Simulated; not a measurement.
**One crystal, many levels of theory: BP (honeycomb monolayer)**

Wanted: a ladder of band gaps for BP (honeycomb monolayer), from density functionals to G0W0.

Program: an electronic-structure code. Level of theory: density functionals, hybrids and G0W0, plane waves, PAW. Results are calculated unless marked as measured.

## Step 1: The structure

The cell holds 2 atoms: 1 B and 1 P. Cell: a = 3.213 Å, b = 3.213 Å, c = 23.200 Å, α = 90.0°, β = 90.0°, γ = 120.0°. Vacuum lies along c.

Coordinates:

```cif
data_structure
_symmetry_space_group_name_H-M 'P 1'
_symmetry_Int_Tables_number 1
_cell_length_a 3.2134
_cell_length_b 3.2134
_cell_length_c 23.2000
_cell_angle_alpha 90.000
_cell_angle_beta 90.000
_cell_angle_gamma 120.000
_cell_volume 207.47
loop_
_atom_site_label
_atom_site_type_symbol
_atom_site_fract_x
_atom_site_fract_y
_atom_site_fract_z
_atom_site_occupancy
B1 B 0.33333 0.66667 0.50000 1
P2 P 0.66667 0.33333 0.50000 1
```

The structure was relaxed with PBE. The runs that relaxed it are not among those shown. The Coulomb interaction is cut off across the vacuum.

The logs state that the PAW files were generated under PBE.

## Step 2: PBE on the 9×9×1 mesh

Levels along a band path and on the mesh show where this functional puts the band edges.

This step: DFT, PBE, plane waves, PAW; PAW set soft_1.

Contents of input.yaml:

```yaml
crystal:
  lattice:
    - [3.2134492997, 0.0, 0.0]
    - [-1.6067246498, 2.7829287273, 0.0]
    - [0.0, 0.0, 23.2]
  atoms:
    - { symbol: B, position: [0.3333333333, 0.6666666667, 0.4999992744] }
    - { symbol: P, position: [0.6666666667, 0.3333333333, 0.5000007256] }
  periodic: [true, true, false]
kpoints:
  mp_grid: { grid: [9, 9, 1] }
  band_path:
    path:
      - [0, 0, 0]
      - [0.5, 0, 0]
      - [0.3333333333333, 0.3333333333333, 0]
      - [0, 0, 0]
    npoints: 10
hamiltonian:
  xc: pbe
  pseudopotentials: { kind: paw, paw: { folder: soft_1 } }
scf:
  occupations: { method: fermi_dirac, width: 0.02 }
  n_extra_bands: 4
output:
  eigenvalues: true
  write_density: true
  write_potential: true
  elf: true
  volumetric_format: npy
```

The run is started by

```bash
$ dft run input.yaml --threads 4 --pin off --max-ram 17510MiB --backend cpu --events-out ev --progress --plain --runs-dir out
```

Numbers of over 12 decimals in the logs are rounded to 6 here.

Output:

```text
Warning: the atoms were moved onto the symmetric positions of the space group found under crystal.symmetry.tolerance 1.0e-5 (fractional; no operation is sought that the atoms, as they stand in a round, miss by more than twice it, and no atom is moved by as much as it), and the run uses the moved positions. Before a round's move an operation carried an atom to 3.37e-5 Å from where it should land, the largest such dist [...]
scf.n_extra_bands = 4 over 4 filled bands (N_el = 8.0): the run solves 8 bands
Engine: dft, aarch64-unknown-linux-gnu
Pseudopotentials: kind: paw
Pseudopotential: B, paw, valence charge 3, recommended cutoff 420 eV (normal), soft_1/B.paw
Pseudopotential: P, paw, valence charge 5, recommended cutoff 420 eV (normal), soft_1/P.paw
Functional definition: PBE
  parameter kappa = 0.804
  parameter beta = 0.066725
  exchange = pbe_x(kappa = kappa, mu = beta*pi^2/3)
  correlation = pbe_c(beta = beta)
Crystal: 2 atoms, lattice volume = 207.473 Å³
Basis set: ecut = 420 eV, 4085 PW (Γ)
Bands: 8, of which v1, the nominal top of the filled ones, is band 4 counted from 1 (3 counted from 0)
Symmetry: 12 space group operations
Space group: P-6m2 (ITA 187), of the structure as read, at distance tolerance 5.9e-5 Å
k-points: 12 of 81 (time reversal used)
Non-local potential: B, projectors of the file, l = 0: 2, l = 1: 2, l = 2: 1
Non-local potential: P, projectors of the file, l = 0: 2, l = 1: 2, l = 2: 1
PAW form: soft (Blöchl's): semilocal exchange-correlation on the pseudo side does not see the compensation charge
PAW one-centre angular grid: B, 110 points (default); XC on 64 Gauss nodes
PAW one-centre angular grid: P, 110 points (default); XC on 64 Gauss nodes
Initial density: superposition of atomic densities (neutral atoms: chi_scale 0, normalization atom)
Initial wavefunctions: pseudopotential atomic-orbital guess
Functional: x = pbe(κ = 0.804, μ = 0.219515), c = pbe(β = 0.066725)
SCF iter   1: F=—  HF=-912.491655 eV  |F-HF|=—  |Δ(HF+E_count)|=         —  Δρ=3.09e-2  dr2=2.40e0  ethr=3.10e-3  ⟨swp⟩=12.2  Hψ=1345  notcnv=0
preconditioner: auto → LDOS  [metal: Δε(μ)=0.038 eV  Ē_g=11.972 eV  σ=0.020 eV  W_gap=0.45  n_scr=10 (ndim 8)  ℏωp=7.3 eV  f_vac=0.766  D(μ)=0.99/eV (n_scr^D=6)  β→1.0]
SCF iter   2: F=—  HF=-911.646114 eV  |F-HF|=—  |Δ(HF+E_count)|=   8.46e-1  Δρ=9.63e-3  dr2=1.32e-1  ethr=3.10e-3  ⟨swp⟩=4.8  Hψ=392  notcnv=0
preconditioner: auto → none  [insulator: Δε(μ)=1.117 eV  Ē_g=11.187 eV  σ=0.020 eV  W_gap=1.00  n_scr=10 (ndim 8)  ℏωp=7.3 eV  f_vac=0.781  D(μ)=0.00/eV (n_scr^D=0)  ε∞_Penn≈1.4  β→0.5]
SCF iter   3: F=—  HF=-911.677448 eV  |F-HF|=—  |Δ(HF+E_count)|=   3.13e-2  Δρ=1.95e-3  dr2=4.44e-3  ethr=1.65e-3  ⟨swp⟩=3.7  Hψ=283  notcnv=0
SCF iter   4: F=—  HF=-911.684747 eV  |F-HF|=—  |Δ(HF+E_count)|=   7.30e-3  Δρ=7.71e-4  dr2=1.62e-3  ethr=5.55e-5  ⟨swp⟩=4.4  Hψ=288  notcnv=0
SCF iter   5: F=—  HF=-911.684583 eV  |F-HF|=—  |Δ(HF+E_count)|=   1.64e-4  Δρ=7.67e-5  dr2=5.92e-6  ethr=2.02e-5  ⟨swp⟩=3.6  Hψ=208  notcnv=0
SCF iter   6: F=—  HF=-911.684583 eV  |F-HF|=—  |Δ(HF+E_count)|=   3.44e-7  Δρ=1.68e-5  dr2=6.39e-7  ethr=7.39e-8  ⟨swp⟩=3.1  Hψ=222  notcnv=0
SCF iter   7: F=-911.684583 eV  HF=-911.684583 eV  |F-HF|=5.29e-8  |Δ(HF+E_count)|=   2.25e-8  Δρ=1.15e-6  dr2=2.13e-9  ethr=1.25e-9  ⟨swp⟩=7.9  Hψ=622  notcnv=0
SCF 1 converged in 7 iterations: F = -911.684583 eV  dr2 = 2.13e-9
[...]
NSCF: frozen V_eff on 31 k-points
WARN: The output density's exchange-correlation potential varies sharply where the density is thin. Do not read a vacuum level from v_tot or v_xc, or from such a field of the output density. On a cell that repeats whose density bears no net charge and no dipole along the vacuum's axis use v_es (v_loc + v_h of the components); under efield.dipole_correction with no amplitude use v_es + v_field, which holds any externa [...]
SCF converged after 7 iterations
Free energy (F): -911.684583 eV
Harris-Foulkes:  -911.684583 eV  (|F-HF|=5.29e-8)
Internal energy: -911.684583 eV  (E = F + TS)
E sigma→0 (E₀):  -911.684583 eV
Fermi energy:    -4.674112 eV
--- Per-component energies (eV) ---
  E_band       = -89.097755
  E_kinetic    = 117.413969
  E_local      = -3424.638854  (includes V_loc(G=0)·N_el)
  E_nonlocal   = 40.685917
  E_hartree    = 1643.094911
  E_xc         = -104.960644
  E_vxc        = -98.457742  (∫ρ·V_xc dr)
  E_paw        = -636.391203  (= ΣΔE_a)
  E_vpaw       = -10.290676  (= ΣTr[D̂ρ^β])
  E_aug_tail   = 0.000005  (compensation charges beyond the density's cutoff)
  E_ewald      = 1453.111316
  E_smearing   = -0.000000  (= −TS)
  E_closure    = 0.000000  (closes the sum)
  Σ components = -911.684583   (vs F -911.684583, Δ=0.00e0)
--- Band table (eV; the first three rows and the last of 12) ---
  k-point 0: bands = ["-18.8010", "-9.2591", "-6.7840", "-6.7840", "-1.3598 (-1.3599°)", "-0.4727", "-0.4727", "-0.2348"]
  k-point 1: bands = ["-18.6140", "-9.0559", "-7.6882", "-7.1273", "-1.1649 (-1.1650°)", "-0.7628 (-0.7629°)", "-0.0004", "0.2684"]
  k-point 2: bands = ["-18.0629", "-9.5798", "-8.4559", "-7.8080", "-1.4467", "-0.3967 (-0.3968°)", "0.5003", "0.7461"]
  k-point 11: bands = ["-15.3784", "-13.0327", "-11.3832", "-5.1204", "-4.2278", "1.2595", "2.1497", "3.3227"]
  ° read free of the cell's end (the report's vacuum.weakly_bound_levels)
```

Run time: 2.5 s. Hardware: 4 threads of Arm Neoverse V1, shared host; peak memory 0.4 GiB; 8.5 s of CPU time.

This step gave:

```
filled bands                    : 4
gap                             : 0.8926 eV
valence top at                  : K
conduction bottom at            : K
least direct gap                : 0.8926 eV
cell height                     : 23.2 Å
thickness between outer atoms   : 0 Å
ionisation potential (top face) : 5.120 eV
electron affinity (top face)    : 4.228 eV
```

Over mesh and path the gap is 0.893 eV, direct, at k = (0.333, 0.333, 0.000). The program's warnings for this run: structure snapped to symmetry; xc potential rough in thin density.

## Step 3: HSE06 on the 6×6×1 mesh

HSE06 mixes in a quarter of exact exchange at short range.

This step: DFT, HSE06, plane waves, PAW; PAW set soft_1.

Contents of input.yaml:

```yaml
crystal:
  lattice:
    - [3.2134492997, 0.0, 0.0]
    - [-1.6067246498, 2.7829287273, 0.0]
    - [0.0, 0.0, 23.2]
  atoms:
    - { symbol: B, position: [0.3333333333, 0.6666666667, 0.4999992744] }
    - { symbol: P, position: [0.6666666667, 0.3333333333, 0.5000007256] }
  periodic: [true, true, false]
kpoints:
  mp_grid: { grid: [6, 6, 1] }
  band_path:
    path: [[0.0, 0.0, 0.0], [0.5, 0.0, 0.0], [0.3333333333, 0.3333333333, 0.0]]
    npoints: 1
hamiltonian:
  xc: hse06
  pseudopotentials: { kind: paw, paw: { folder: soft_1 } }
scf:
  occupations: { method: fixed }
  n_extra_bands: 4
  convergence: { dr2_threshold: 1.0e-10 }
output:
  eigenvalues: true
```

Output:

```text
[...]
davidson cushion auto → on  (no smearing: the cushion is to keep the highest requested band from converging to the state above it; pin scf.eigensolver.cushion to override)
Crystal: 2 atoms, lattice volume = 207.473 Å³
Basis set: ecut = 420 eV, 4085 PW (Γ)
Bands: 8, of which v1, the nominal top of the filled ones, is band 4 counted from 1 (3 counted from 0)
Symmetry: 12 space group operations
[...]
k-points: 7 of 36 (time reversal used)
[...]
iter 1 solved again at ethr=2.86e-2 eV; its pass at ethr=1.00e-1 eV (dr2=2.29e0 eV) is discarded
[...]
SCF iter   5: F=-911.669445 eV  HF=-911.669485 eV  |F-HF|=4.02e-5  |Δ(HF+E_count)|=   2.31e-4  Δρ=1.75e-4  dr2=7.57e-5  ethr=1.08e-5  ⟨swp⟩=4.9  Hψ=212  notcnv=1  defer=7
SCF 1 stopped early in 5 iterations: F = -911.669445 eV  dr2 = 7.57e-5
[...]
SCF iter   7: F=-912.233345 eV  HF=-912.233345 eV  |F-HF|=3.24e-11  |Δ(HF+E_count)|=  5.16e-10  Δρ=1.73e-7  dr2=7.11e-11  ethr=1.00e-12  ⟨swp⟩=5.1  Hψ=212  notcnv=0
SCF 3 converged in 7 iterations: F = -912.233345 eV  dr2 = 7.11e-11
hybrid outer 2: dexx = +2.176e-7 eV, tail = 4.72e-10 eV, Δε = 1.35e-3 eV (about 1.85e-5 eV left of the loop's levels)
NSCF: frozen V_eff on 3 k-points
hybrid SCF converged: 2 outer / 13 inner (+5 warm-up), last move |dexx| = 2.18e-7 eV, tail = 4.72e-10 eV
Stability not checked: this state was not tested for a lower state beside it, because the functional holds exact exchange (a hybrid, or Hartree-Fock), whose exchange loop this test does not read (fock_operator; see scf.lower_state_search)
Free energy (F): -912.233345 eV
Frozen-core exchange: fock
[...]
Internal energy: -912.233345 eV  (E = F + TS)
E sigma→0 (E₀):  -912.233345 eV
Fermi energy:    -5.437150 eV
[...]
--- Band table (eV; the first three rows and the last of 7) ---
[...]
the weakly bound empty levels are not read free of the cell's end (exact_exchange)
```

It took 15 s on 4 threads; peak memory 0.83 GiB.

Numbers from this step:

* gap: 1.359 eV
* valence top at: K
* conduction bottom at: K
* least direct gap: 1.359 eV
* cell height: 23.2 Å
* thickness between outer atoms: 0 Å
* ionisation potential (top face): 5.437 eV
* electron affinity (top face): 4.078 eV
* exact-exchange fraction: 0.25

Over mesh and listed points the gap is 1.359 eV, direct, at k = (0.333, 0.333, 0.000). HSE06 against PBE: 1.359 − 0.893 = +0.466 eV. The runs also differ in mesh (9×9×1 and 6×6×1), so how much of this comes from the functional alone is not known. The program's warnings for this run: structure snapped to symmetry.

## Step 4: PBE0 on the 6×6×1 mesh

PBE0 mixes in a quarter of exact exchange at all distances.

This step: DFT, PBE0, plane waves, PAW; PAW set soft_1.

Changes to input.yaml since step 3:

```diff
@@ -15,3 +15,3 @@
 hamiltonian:
-  xc: hse06
+  xc: pbe0
   pseudopotentials: { kind: paw, paw: { folder: soft_1 } }
@@ -20,3 +20,2 @@
   n_extra_bands: 4
-  convergence: { dr2_threshold: 1.0e-10 }
 output:
```

Output:

```text
[...]
Crystal: 2 atoms, lattice volume = 207.473 Å³
Basis set: ecut = 420 eV, 4085 PW (Γ)
Bands: 8, of which v1, the nominal top of the filled ones, is band 4 counted from 1 (3 counted from 0)
Symmetry: 12 space group operations
[...]
k-points: 7 of 36 (time reversal used)
[...]
SCF 3 converged in 2 iterations: F = -912.456620 eV  dr2 = 8.55e-8
[...]
Free energy (F): -912.456620 eV
Frozen-core exchange: fock
[...]
Internal energy: -912.456620 eV  (E = F + TS)
E sigma→0 (E₀):  -912.456620 eV
Fermi energy:    -5.747047 eV
[...]
--- Band table (eV; the first three rows and the last of 7) ---
[...]
the weakly bound empty levels are not read free of the cell's end (exact_exchange)
```

Wall time 14 s (4 threads); peak memory 0.82 GiB; 51 s of CPU time.

This step gave:

| Item | Value |
| --- | --- |
| gap | 1.969 eV |
| valence top at | K |
| conduction bottom at | K |
| least direct gap | 1.969 eV |
| ionisation potential (top face) | 5.747 eV |
| electron affinity (top face) | 3.778 eV |
| exact-exchange fraction | 0.25 |

Over mesh and listed points the gap is 1.969 eV, direct, at k = (0.333, 0.333, 0.000). PBE0 against HSE06: 1.969 − 1.359 = +0.610 eV, with the same mesh, files and cutoff, and both edges at the same k points. The program's warnings for this run: structure snapped to symmetry.

## Step 5: G0W0@PBE, 6×6×1 mesh, 402 empty bands, screening to 90 eV, PAW set soft_1 files

G0W0 replaces the xc potential by a self-energy built once from the orbitals of the start. Levels are corrected in the window of bands that the input names, at points of the mesh.

This step: G0W0 on PBE, plane waves, PAW; PAW set soft_1.

Contents of input.yaml:

```yaml
crystal:
  lattice:
    - [3.2134492997, 0.0, 0.0]
    - [-1.6067246498, 2.7829287273, 0.0]
    - [0.0, 0.0, 23.2]
  atoms:
    - { symbol: B, position: [0.3333333333, 0.6666666667, 0.4999992744] }
    - { symbol: P, position: [0.6666666667, 0.3333333333, 0.5000007256] }
  periodic: [true, true, false]
kpoints:
  mp_grid: { grid: [6, 6, 1] }
hamiltonian:
  xc: pbe
  pseudopotentials: { kind: paw, paw: { folder: soft_1 } }
scf:
  occupations: { method: fixed }
  convergence: { dr2_threshold: 1.0e-10 }
gw:
  n_empty_bands: 402
  ecut_chi: 90.0
  qp_bands: [v2, c2]
  qp_kpoints: band_edges
  screening: { model: contour_deformation }
```

Output:

```text
[...]
Crystal: 2 atoms, lattice volume = 207.473 Å³
Basis set: ecut = 420 eV, 4085 PW (Γ)
Bands: 8, of which v1, the nominal top of the filled ones, is band 4 counted from 1 (3 counted from 0)
Symmetry: 12 space group operations
[...]
k-points: 7 of 36 (time reversal used)
[...]
3     5     -3.6518    -7.1308    -3.5520   -10.8846  0.6189    -3.4444    -3.4500  root
     3     6     -2.2866    -7.7450    -4.5315   -12.6894  0.6188    -1.8459    -1.8736  root
     6     3    -11.3844   -17.5540     4.0247   -13.2274  0.5078   -11.7096   -11.6862  root ?
     6     4     -5.1138   -13.7042     0.6809   -12.7303  0.6142    -5.4194    -5.4068  root
     6     5     -4.2335    -7.4720    -3.3237   -11.0068  0.6167    -4.0164    -4.0224  root
     6     6      1.2594    -3.4067    -4.2323    -7.7591  0.6798     1.3806     1.3794  root
[key lines of the parts left out:]
SCF converged after 9 iterations
Free energy (F): -911.674686 eV
Fermi energy:    -5.113835 eV
```

The job ended after 91 s (4 threads; peak memory 2.7 GiB).

This step gave:

* bands summed: 406
* plane waves in the screening matrix: 425
* G0W0 gap over the corrected points: 1.384 eV
* k of the valence top: 0.3333, 0.3333, 0
* k of the conduction bottom: 0.3333, 0.3333, 0
* starting gap on the mesh: 0.8803 eV
* Z at the valence top: 0.6142
* Z at the conduction bottom: 0.6167
* least direct G0W0 gap over the corrected points: 1.384 eV

Over 5 of 7 irreducible mesh points the G0W0 gap is 1.384 eV, direct, at k = (0.333, 0.333, 0.000). The PBE gap of this run on the mesh is 0.880 eV. The two states that bound the G0W0 gap lie that far apart at the start, so the correction of the gap is 1.384 − 0.880 = +0.504 eV. The program's warnings for this run: structure snapped to symmetry. The program marks 7 of the 20 corrected levels as in doubt (Z under floor), neither edge state among them.

(Part 1 of 2 ends here.)

[Paths, hosts, dates, memory and timing lines, banners, echoed tables and standing remarks are left out of the program output.]

[Logs are printed without paths, hosts, clocks, repeated set-up lines and the standing remarks that a program may print on its own settings, such as how far it seeks lower states.]

[Runs of the session that timed out or met a known fault of the program may be left out.]

[Cells called generated may have been cut or substituted from an entry of the Crystallography Open Database or the Materials Project.]

[Hosts, paths, dates, database ids (printed as entryN), source tags and the programs' standing remarks are cut or masked in the printed files.]
